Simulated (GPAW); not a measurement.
Two runs on Al3InN4 (ordered alloy, started on the zincblende lattice) (I-42m).

The structure was built from a prototype and need not be the compound's stable phase.

```cif
data_structure
_symmetry_space_group_name_H-M 'P 1'
_symmetry_Int_Tables_number 1
_cell_length_a 5.5566
_cell_length_b 5.5566
_cell_length_c 5.5566
_cell_angle_alpha 131.683
_cell_angle_beta 131.683
_cell_angle_gamma 70.730
_cell_volume 93.73
loop_
_atom_site_label
_atom_site_type_symbol
_atom_site_fract_x
_atom_site_fract_y
_atom_site_fract_z
_atom_site_occupancy
Al1 Al 0.75000 0.25000 0.50000 1
N2 N 0.13847 0.59169 0.00000 1
Al3 Al 0.50000 0.50000 0.00000 1
N4 N 0.86153 0.86153 0.45322 1
Al5 Al 0.25000 0.75000 0.50000 1
N6 N 0.59169 0.13847 0.00000 1
In7 In 0.00000 0.00000 0.00000 1
N8 N 0.40831 0.40831 0.54678 1
```

The structure was relaxed with PBE. The structure type comes from a generator and need not be one that this composition takes. The runs that relaxed it are not among those shown.

The first (GPAW, G0W0 on PBE, PAW, 4×4×4 mesh, 70 bands, screening to 48 eV, Godby-Needs plasmon pole) moved the gap on the mesh from 2.40 eV to 3.38 eV.

Q: What gap does the second give (GPAW, one-shot HSE06 on PBE, PAW, 4×4×4 mesh, static)?

3.62 eV, that is +0.24 eV from the first. A hybrid holds a fixed share of exchange, and no screening is computed.

Measured cost of this study's runs, whether or not they are used above (GPAW, Al3InN4, 8 atoms, cutoff 600 eV), all on 8 MPI ranks of Arm Neoverse V1, shared host:

| run | level | k-mesh | bands | screening cutoff | frequencies | wall time |
| --- | --- | --- | --- | --- | --- | --- |
| SCF | PBE | 8×8×8 | – | – | – | 27 s |
| states at fixed density | PBE | 4×4×4 | 162 | – | – | 52 s |
| G0W0 | PBE | 4×4×4 | 70 | 48 eV | plasmon pole | 33 s |
| hybrid levels | HSE06 on PBE | 4×4×4 | – | – | – | 4.2 s |

Each time is that of one step. Some steps read the files of earlier runs, which need not all be listed here.

[Paths, hosts, dates, memory and timing lines, banners, echoed tables and standing remarks are left out of the program output.]

[Logs are printed without paths, hosts, clocks, repeated set-up lines and the standing remarks that a program may print on its own settings, such as how far it seeks lower states.]

[Runs of the session that timed out or met a known fault of the program may be left out.]

[Hosts, paths, dates, database ids (printed as entryN), source tags and the programs' standing remarks are cut or masked in the printed files.]
